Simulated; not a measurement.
# Simulated STM of 1T-TiO2 on Ti(0001), part 3 of 3

What would an STM show on 1T-TiO2 on Ti(0001) at several biases?

Plane-wave DFT, PBE-D3(BJ), built-in PAW (the session's first sound run).

So far, work function, upper face (eV): step 2 (relaxing the slab) 5.24; step 3 (images and spectra) 5.26.

### 4. Another functional: hamiltonian.xc = "lda"

This step: plane-wave DFT, LDA, built-in PAW; Tersoff-Hamann images, but for the change named below.

The geometry is kept and the functional is LDA; other changes against the main runs: but for the change named below files and no dispersion term, which doesn't act on the electrons.

input.yaml

```yaml
crystal:
  lattice:
    - [2.99, 0.0, 0.0]
    - [-1.495, 2.5894159573, 0.0]
    - [0.0, 0.0, 28.7880921231]
  atoms:
    - { symbol: Ti, position: [0.3333333333, 0.6666666667, 0.2952609698] }
    - { symbol: Ti, position: [0.0, 0.0, 0.3766244721] }
    - { symbol: Ti, position: [0.3333333333, 0.6666666667, 0.4543670298] }
    - { symbol: Ti, position: [0.0, 0.0, 0.5321864191] }
    - { symbol: O, position: [0.0, 0.0, 0.5994375604] }
    - { symbol: Ti, position: [0.3333333333, 0.6666666667, 0.6395464959] }
    - { symbol: O, position: [0.6666666667, 0.3333333333, 0.6716792432] }
kpoints:
  mp_grid: { grid: [24, 24, 1] }
hamiltonian:
  xc: lda
scf:
  occupations: { method: fermi_dirac, width: 0.05 }
  convergence: { dr2_threshold: 1.0e-09 }
  n_extra_bands: 17
efield:
  axis: 3
  dipole_correction: true
  ramp_position: 0.97
  ramp_width: 0.06
output:
  band_densities: [{ e_range: [-0.7, 0] }, { e_range: [0, 0.7] }]
  write_potential: true
  write_density: true
  volumetric_format: npy
```

Command:

```sh
dft run input.yaml --threads 4 --pin off --max-ram 6144MiB --backend cpu --events-out ev --progress --plain --runs-dir out
```

Numbers of over 12 decimals in the logs are rounded to 6 here.

The log of the run:

```text
[...]
Crystal: 7 atoms, lattice volume = 222.888 Å³
Basis set: ecut = 420 eV, 4237 PW (Γ)
Bands: 53, of which v1, the nominal top of the filled ones, is band 36 counted from 1 (35 counted from 0)
Symmetry: 6 space group operations
[...]
k-points: 61 of 576 (time reversal used)
[...]
SCF iter   1: F=—  HF=-13364.855191 eV  |F-HF|=—  |Δ(HF+E_count)|=         —  Δρ=1.37e-2  dr2=3.20e0  ethr=1.77e-3  p=-0.047 e·Å  D=-3.84e-2 V/Å  ΔV_dip=1.11 eV  dr2_dipole=9.50e-2  V_vac-E_F(+/−)=5.45/4.34 eV  ⟨swp⟩=6.8  Hψ=13781  notcnv=0  defer=51
[...]
SCF iter  12: F=-13364.782677 eV  HF=-13364.782677 eV  |F-HF|=2.33e-10  |Δ(HF+E_count)|=   5.10e-9  Δρ=3.64e-7  dr2=4.48e-10  ethr=1.39e-12  p=-0.048 e·Å  D=-3.89e-2 V/Å  ΔV_dip=1.12 eV  dr2_dipole=6.14e-11  V_vac-E_F(+/−)=5.69/4.57 eV  ⟨swp⟩=10.9  Hψ=9931  notcnv=0
SCF 1 converged in 12 iterations: F = -13364.782677 eV  dr2 = 4.48e-10
[...]
SCF converged after 12 iterations
Free energy (F): -13364.782677 eV
[...]
Internal energy: -13364.681430 eV  (E = F + TS)
E sigma→0 (E₀):  -13364.732053 eV
Entropy (-TS):   -0.101246 eV (-14.464 meV/atom)
Fermi energy:    2.924916 eV
Dipole field:    D = -0.038927 V/Å  (p = -0.047948 e·Å, saw-weighted, corrected)
Work function:   Φ+ = 5.6926 eV   Φ− = 4.5720 eV
[...]
--- Band table (eV; the first three rows and the last of 61) ---
  k-point 0: bands = [... 32 lower, 2.8798, 3.0628, 3.0628, 3.2484, 3.4221, 3.4221, 3.5440, 3.5440, ... 13 higher]
  k-point 1: bands = [... 32 lower, 2.8741, 3.0507, 3.0923, 3.2118, 3.3979, 3.4468, 3.4871, 3.5543, ... 13 higher]
  k-point 2: bands = [... 32 lower, 2.8388, 3.0090, 3.1319, 3.1748, 3.2535, 3.3858, 3.4355, 3.5173, ... 13 higher]
  k-point 60: bands = [... 32 lower, 1.7247, 2.2474, 2.3919, 2.8320, 2.9029, 3.0314, 3.1181, 3.2034, ... 13 higher]
--- Band densities, each state counted as filled ---
  window                                       electrons  max residual (eV)  cut levels
  e_range: [-0.7, 0]                            5.291667             6.4e-6           0
  e_range: [0, 0.7]                             7.156250             2.9e-4           0
```

Elapsed: 26 s, on 4 threads of Arm Neoverse V1, shared host; peak memory 1.1 GiB; 1.7 min of CPU time.

This step gave:

```
energy at zero smearing        : -13364.7321 eV
work function, upper face      : 5.693 eV
work function, lower face      : 4.572 eV
dipole along the normal        : -0.04795 e·Å
decay constant at -0.7 V       : 1.483 Å⁻¹
decay constant at +0.7 V       : 1.329 Å⁻¹
step between the vacuum levels : 1.121 eV
```

Tip height over the top atom over a1 and a2. Constant current at the density 4.979e-06 e/Å^3, sample bias -0.7 V.

Ten even steps from '0' (2.90 Å) to '9' (3.09 Å):
```
44444444444444444444
44433332222233334444
44332221111222334444
44322111011122344454
44321100001123445555
44321000001234456665
54211000011245566665
54210000012456677766
54211001124567788776
54211111245678888876
54221122456789999876
54322234567899999876
54322345678999999876
44333445678999998765
44334456788999988765
44444566788999887665
44444566778888776654
44445566677777666554
44444555666666555444
44444445555555444444
```
Columns: a1 from 0 to 0.95; rows upwards: a2 from 0 to 0.95.

Tip height over the top atom over a1 and a2. Constant current at the density 5.273e-06 e/Å^3, sample bias +0.7 V.

Ten even steps from '_' (2.93 Å) to '@' (3.08 Å):
```
____..::--==++************++==--::..____
__..::--==++**##########**++==--::..____
..::--==++**##%%%%%%%%##**++==--::..____
::--==++**##%%@@@@@@%%##**++==--::......
--==++**##%%@@@@@@@@%%##**++==--::....::
==++**##%%@@@@@@@@@@%%##**++==--::::::--
==**##%%@@@@@@@@@@@@%%##**==----::::----
++**##%%@@@@@@@@@@%%##**++==----------==
****##%%@@@@@@@@%%##****++==--------==++
****##%%%%%%%%%%##****++==----------==++
****############****++====--------====++
++**************++++====----------====++
==++++++++++++======----------------====
==============--------------------------
----------------------------------------
::::::::::::::::------------------::::::
............::::------====------::::....
________....::----==========----::....__
________..::----==++++++++==----::..____
______..::--====++******++====--::..____
```
Columns: a1 from 0 to 0.95; rows upwards: a2 from 0 to 0.95.

The work function comes to 5.69 eV, +0.43 eV from the first level.

### 5. Another functional: hamiltonian.xc = "rpbe"

This step: plane-wave DFT, RPBE, built-in PAW; Tersoff-Hamann images, but for the change named below.

The geometry is kept and the functional is RPBE; other changes against the main runs: but for the change named below files and no dispersion term, which doesn't act on the electrons.

input.yaml, as its differences from that of step 4:

```diff
@@ -16,3 +16,3 @@
 hamiltonian:
-  xc: lda
+  xc: rpbe
 scf:
```

The log of the run:

```text
[...]
Crystal: 7 atoms, lattice volume = 222.888 Å³
Basis set: ecut = 420 eV, 4237 PW (Γ)
Bands: 53, of which v1, the nominal top of the filled ones, is band 36 counted from 1 (35 counted from 0)
Symmetry: 6 space group operations
[...]
k-points: 61 of 576 (time reversal used)
[...]
SCF iter   1: F=—  HF=-13661.419995 eV  |F-HF|=—  |Δ(HF+E_count)|=         —  Δρ=1.29e-2  dr2=3.75e0  ethr=1.77e-3  p=-0.047 e·Å  D=-3.84e-2 V/Å  ΔV_dip=1.11 eV  dr2_dipole=7.14e-1  V_vac-E_F(+/−)=4.99/3.88 eV  ⟨swp⟩=6.7  Hψ=13514  notcnv=0  defer=53
[...]
SCF iter  12: F=-13661.362897 eV  HF=-13661.362897 eV  |F-HF|=1.82e-12  |Δ(HF+E_count)|=   3.98e-9  Δρ=4.20e-7  dr2=8.00e-10  ethr=1.39e-12  p=-0.035 e·Å  D=-2.81e-2 V/Å  ΔV_dip=0.81 eV  dr2_dipole=2.71e-11  V_vac-E_F(+/−)=5.08/4.27 eV  ⟨swp⟩=10.0  Hψ=11040  notcnv=0
SCF 1 converged in 12 iterations: F = -13661.362897 eV  dr2 = 8.00e-10
[...]
SCF converged after 12 iterations
Free energy (F): -13661.362897 eV
[...]
Internal energy: -13661.260776 eV  (E = F + TS)
E sigma→0 (E₀):  -13661.311836 eV
Entropy (-TS):   -0.102121 eV (-14.589 meV/atom)
Fermi energy:    3.404011 eV
Dipole field:    D = -0.028094 V/Å  (p = -0.034605 e·Å, saw-weighted, corrected)
Work function:   Φ+ = 5.0833 eV   Φ− = 4.2746 eV
[...]
--- Band table (eV; the first three rows and the last of 61) ---
  k-point 0: bands = [... 32 lower, 3.3758, 3.5321, 3.5321, 3.7094, 3.9113, 3.9113, 4.0328, 4.0510, ... 13 higher]
  k-point 1: bands = [... 32 lower, 3.3673, 3.5212, 3.5608, 3.6806, 3.8648, 3.9361, 3.9517, 4.0449, ... 13 higher]
  k-point 2: bands = [... 32 lower, 3.3235, 3.4857, 3.6036, 3.6411, 3.7018, 3.8661, 3.9373, 4.0072, ... 13 higher]
  k-point 60: bands = [... 32 lower, 2.1690, 2.7053, 2.8327, 3.2861, 3.3662, 3.4993, 3.5996, 3.7002, ... 13 higher]
--- Band densities, each state counted as filled ---
  window                                       electrons  max residual (eV)  cut levels
  e_range: [-0.7, 0]                            4.791667             7.4e-6           0
  e_range: [0, 0.7]                             7.159722             4.5e-4           0
```

Wall time 27 s (4 threads); peak memory 1.1 GiB.

This step gave:

```
energy at zero smearing        : -13661.3118 eV
work function, upper face      : 5.083 eV
work function, lower face      : 4.275 eV
dipole along the normal        : -0.03460 e·Å
decay constant at -0.7 V       : 1.412 Å⁻¹
decay constant at +0.7 V       : 1.247 Å⁻¹
step between the vacuum levels : 0.8088 eV
```

Tip height over the top atom over a1 and a2. Constant current at the density 6.197e-06 e/Å^3, sample bias -0.7 V.

Ten even steps from '0' (2.88 Å) to '9' (3.10 Å):
```
54444444444444444445
54443333333333344455
54433222112223344555
54332111011123345555
54321100001123455555
54321000001234556665
54321000012345667766
54310000013456777776
54311001134567888876
54321112345678898876
54321123456789999876
54322234567899999876
54333345678999999876
54333456788999998876
54444556789999998765
54445567788999887765
54455567788888877655
54555566777777766555
55555556666666655555
55555555555555555555
```
Columns: a1 from 0 to 0.95; rows upwards: a2 from 0 to 0.95.

Tip height over the top atom over a1 and a2. Constant current at the density 7.792e-06 e/Å^3, sample bias +0.7 V.

Ten even steps from '_' (2.93 Å) to '@' (3.06 Å):
```
____..::--==++****####****++==--::..____
__..::--==++**####%%####**++==--::..____
..::--==++**##%%%%%%%%##**++==--::......
::--==++**##%%@@@@@@%%##**++==--::......
--==++**##%%@@@@@@@@%%##**++==--::::::::
==++**##%%@@@@@@@@@@%%##**++==--::::::--
++**##%%@@@@@@@@@@@@%%##**++==--------==
****##%%@@@@@@@@@@%%##****++==------==++
**##%%%%@@@@@@@@%%%%##**++====----====++
**####%%%%%%%%%%####**++++==========++++
****############****++++============++++
******************++++==============++++
++++++++++++++++++====================++
========================================
--------------------============--------
::::::::::::::------==========------::::
..........::::----============----::::..
______....::::--====++++++====--::::....
______....::--==++++++++++++==--::....__
______..::--==++**********++==--::..____
```
Columns: a1 from 0 to 0.95; rows upwards: a2 from 0 to 0.95.

The work function comes to 5.08 eV, -0.18 eV from the first level.

### 6. A changed input

This step: plane-wave DFT, PBE-D3(BJ), built-in PAW; Tersoff-Hamann images.

A run with a changed input: it repeats the earlier run that gave the images with kpoints.mp_grid.grid from [24, 24, 1] to [6, 6, 1]; its output block differs too.

input.yaml, as its differences from that of step 5:

```diff
@@ -14,5 +14,6 @@
 kpoints:
-  mp_grid: { grid: [24, 24, 1] }
+  mp_grid: { grid: [6, 6, 1] }
 hamiltonian:
-  xc: rpbe
+  xc: pbe
+  dispersion: d3bj
 scf:
```

The log of the run:

```text
[...]
Crystal: 7 atoms, lattice volume = 222.888 Å³
Basis set: ecut = 420 eV, 4237 PW (Γ)
Bands: 53, of which v1, the nominal top of the filled ones, is band 36 counted from 1 (35 counted from 0)
Symmetry: 6 space group operations
[...]
k-points: 7 of 36 (time reversal used)
[...]
SCF iter   1: F=—  HF=-13638.694656 eV  |F-HF|=—  |Δ(HF+E_count)|=         —  Δρ=1.16e-2  dr2=2.88e0  ethr=1.77e-3  p=-0.047 e·Å  D=-3.84e-2 V/Å  ΔV_dip=1.11 eV  dr2_dipole=1.74e-1  V_vac-E_F(+/−)=5.11/4.01 eV  ⟨swp⟩=7.1  Hψ=1585  notcnv=0  defer=4
[...]
SCF iter  12: F=-13638.642409 eV  HF=-13638.642409 eV  |F-HF|=9.82e-11  |Δ(HF+E_count)|=   1.42e-9  Δρ=3.23e-7  dr2=2.67e-10  ethr=1.39e-12  p=-0.038 e·Å  D=-3.05e-2 V/Å  ΔV_dip=0.88 eV  dr2_dipole=6.32e-11  V_vac-E_F(+/−)=5.26/4.38 eV  ⟨swp⟩=10.3  Hψ=1062  notcnv=0
SCF 1 converged in 12 iterations: F = -13638.642409 eV  dr2 = 2.67e-10
[...]
SCF converged after 12 iterations
Free energy (F): -13638.642409 eV
[...]
Internal energy: -13638.538385 eV  (E = F + TS)
E sigma→0 (E₀):  -13638.590397 eV
Entropy (-TS):   -0.104024 eV (-14.861 meV/atom)
Fermi energy:    3.264275 eV
Dipole field:    D = -0.030507 V/Å  (p = -0.037578 e·Å, saw-weighted, corrected)
Work function:   Φ+ = 5.2591 eV   Φ− = 4.3809 eV
[...]
--- Band table (eV; the first three rows and the last of 7) ---
  k-point 0: bands = [... 32 lower, 3.2299, 3.4010, 3.4010, 3.5788, 3.7777, 3.7777, 3.9057, 3.9057, ... 13 higher]
  k-point 1: bands = [... 32 lower, 2.9121, 3.0300, 3.1913, 3.3536, 3.4539, 3.5928, 3.7632, 3.8553, ... 13 higher]
  k-point 2: bands = [... 32 lower, 2.1809, 2.4729, 2.6302, 3.2026, 3.2789, 3.7240, 3.9275, 3.9682, ... 13 higher]
  k-point 6: bands = [... 32 lower, 2.0305, 2.5768, 2.7024, 3.1602, 3.2219, 3.3501, 3.4649, 3.5533, ... 13 higher]
--- Band densities, each state counted as filled ---
  window                                       electrons  max residual (eV)  cut levels
  e_range: [-0.7, 0]                            5.000000             3.1e-6           0
  e_range: [0, 0.7]                             7.555556             3.3e-4           0
```

Wall time 3.2 s (4 threads); peak memory 0.57 GiB; 12 s of CPU time.

```csv
quantity,this run,earlier run,difference
"work function, upper face (eV)",5.259,5.261,-0.0022
"work function, lower face (eV)",4.381,4.389,-0.0077
dipole along the normal (e·Å),-0.03758,-0.03734,-2.3e-4
decay constant at -0.7 V (Å⁻¹),1.405,1.433,-0.028
"corrugation at -0.7 V, setpoint from 3 Å (Å)",0.1880,0.2096,-0.022
decay constant at +0.7 V (Å⁻¹),1.291,1.275,0.015
"corrugation at +0.7 V, setpoint from 3 Å (Å)",0.1212,0.1381,-0.017
```

What moves beyond 0.01 in its unit (for the dipole 0.5 % and 5e-5 e·Å, for corrugations under 0.1 Å a tenth of their size): decay constant at -0.7 V (-0.028 Å⁻¹), corrugation at -0.7 V, setpoint from 3 Å (-0.0216 Å), corrugation at +0.7 V, setpoint from 3 Å (-0.017 Å), decay constant at +0.7 V (+0.0155 Å⁻¹) and dipole along the normal (-0.000234 e·Å).

The change shows in the results, which are not taken further.

### 7. Varying the input

Another changed input: it repeats the earlier run that gave the images with accuracy to high and kpoints.mp_grid.grid from [24, 24, 1] to [19, 19, 1]; its output block differs too.

input.yaml, as its differences from that of step 6:

```diff
@@ -14,3 +14,3 @@
 kpoints:
-  mp_grid: { grid: [6, 6, 1] }
+  mp_grid: { grid: [19, 19, 1] }
 hamiltonian:
@@ -32 +32,2 @@
   volumetric_format: npy
+accuracy: high
```

The log of the run:

```text
[...]
Crystal: 7 atoms, lattice volume = 222.888 Å³
Basis set: ecut = 420 eV, 4237 PW (Γ)
Bands: 53, of which v1, the nominal top of the filled ones, is band 36 counted from 1 (35 counted from 0)
Symmetry: 6 space group operations
[...]
k-points: 40 of 361 (time reversal used)
[...]
SCF iter   1: F=—  HF=-13638.690449 eV  |F-HF|=—  |Δ(HF+E_count)|=         —  Δρ=1.20e-2  dr2=3.02e0  ethr=1.77e-3  p=-0.047 e·Å  D=-3.84e-2 V/Å  ΔV_dip=1.11 eV  dr2_dipole=3.07e-1  V_vac-E_F(+/−)=5.11/4.01 eV  ⟨swp⟩=6.7  Hψ=8897  notcnv=0  defer=32
[...]
SCF iter  12: F=-13638.639128 eV  HF=-13638.639128 eV  |F-HF|=1.82e-11  |Δ(HF+E_count)|=  2.42e-10  Δρ=2.50e-7  dr2=2.42e-10  ethr=1.39e-12  p=-0.037 e·Å  D=-3.03e-2 V/Å  ΔV_dip=0.87 eV  dr2_dipole=2.71e-12  V_vac-E_F(+/−)=5.26/4.39 eV  ⟨swp⟩=9.1  Hψ=6831  notcnv=0
SCF 1 converged in 12 iterations: F = -13638.639128 eV  dr2 = 2.42e-10
[...]
SCF converged after 12 iterations
Free energy (F): -13638.639128 eV
[...]
Internal energy: -13638.537277 eV  (E = F + TS)
E sigma→0 (E₀):  -13638.588203 eV
Entropy (-TS):   -0.101851 eV (-14.550 meV/atom)
Fermi energy:    3.261075 eV
Dipole field:    D = -0.030317 V/Å  (p = -0.037343 e·Å, saw-weighted, corrected)
Work function:   Φ+ = 5.2616 eV   Φ− = 4.3888 eV
[...]
--- Band table (eV; the first three rows and the last of 40) ---
  k-point 0: bands = [... 32 lower, 3.2231, 3.3947, 3.3947, 3.5716, 3.7677, 3.7677, 3.9020, 3.9020, ... 13 higher]
  k-point 1: bands = [... 32 lower, 3.2100, 3.3760, 3.4404, 3.5251, 3.6958, 3.7911, 3.8070, 3.8745, ... 13 higher]
  k-point 2: bands = [... 32 lower, 3.1291, 3.3093, 3.3910, 3.4888, 3.5632, 3.6625, 3.7274, 3.9159, ... 13 higher]
  k-point 39: bands = [... 32 lower, 2.0880, 2.5597, 2.7125, 3.1436, 3.2163, 3.3694, 3.4644, 3.5771, ... 13 higher]
--- Band densities, each state counted as filled ---
  window                                       electrons  max residual (eV)  cut levels
  e_range: [-0.7, 0]                            4.925208             4.6e-6           0
  e_range: [0, 0.7]                             7.091413             2.3e-4           0
```

Run time: 18 s. Hardware: 4 threads; peak memory 0.89 GiB.

```csv
quantity,this run,earlier run,difference
"work function, upper face (eV)",5.262,5.261,2.7e-4
"work function, lower face (eV)",4.389,4.389,2.5e-4
dipole along the normal (e·Å),-0.03734,-0.03734,-1.9e-7
decay constant at -0.7 V (Å⁻¹),1.445,1.433,0.011
"corrugation at -0.7 V, setpoint from 3 Å (Å)",0.2161,0.2096,0.0064
decay constant at +0.7 V (Å⁻¹),1.265,1.275,-0.010
"corrugation at +0.7 V, setpoint from 3 Å (Å)",0.1386,0.1381,4.6e-4
```

What moves beyond 0.01 in its unit (for the dipole 0.5 % and 5e-5 e·Å, for corrugations under 0.1 Å a tenth of their size): decay constant at -0.7 V (+0.0114 Å⁻¹) and decay constant at +0.7 V (-0.0102 Å⁻¹).

The change shows in the results, which are not taken further.

### 8. Summary of results

```
work function                                                       : 5.26 eV
filled states, sample bias -0.2 V, setpoint the mean density at 3 Å : corrugation 0.22 Å, highest over O
filled states, sample bias -0.2 V, setpoint the mean density at 5 Å : corrugation 0.089 Å, highest over O
filled states, sample bias -0.7 V, setpoint the mean density at 3 Å : corrugation 0.21 Å, highest over O
filled states, sample bias -0.7 V, setpoint the mean density at 5 Å : corrugation 0.079 Å, highest over O
filled states, sample bias -1.5 V, setpoint the mean density at 3 Å : corrugation 0.21 Å, highest over O
filled states, sample bias -1.5 V, setpoint the mean density at 5 Å : corrugation 0.079 Å, highest over O
empty states, sample bias +0.2 V, setpoint the mean density at 3 Å  : corrugation 0.10 Å, highest over Ti
empty states, sample bias +0.2 V, setpoint the mean density at 5 Å  : corrugation 0.0068 Å, too flat to name a site
empty states, sample bias +0.7 V, setpoint the mean density at 3 Å  : corrugation 0.14 Å, highest over Ti
empty states, sample bias +0.7 V, setpoint the mean density at 5 Å  : corrugation 0.012 Å, highest over Ti
empty states, sample bias +1.5 V, setpoint the mean density at 3 Å  : corrugation 0.23 Å, highest over O
empty states, sample bias +1.5 V, setpoint the mean density at 5 Å  : corrugation 0.030 Å, highest over O
```

What this shows: The bright spots lie over O in the filled states and over Ti or, by bias and height, over O in the empty states, with corrugations from 0.0068 to 0.23 Å. Between 3 and 5 Å the density falls as exp(−2κz) with κ from 1.19 to 1.44 Å⁻¹, so the current drops by a factor of 11 to 18 per ångström. The Tersoff-Hamann model takes an s-wave tip and leaves out forces between tip and sample. The metal is strained in the plane to fit the layer, and one registry was run.

[Logs are printed without paths, hosts, clocks, repeated set-up lines and the standing remarks that a program may print on its own settings, such as how far it seeks lower states.]

[Hosts, paths, dates, database ids (printed as entryN), source tags and the programs' standing remarks are cut or masked in the printed files.]
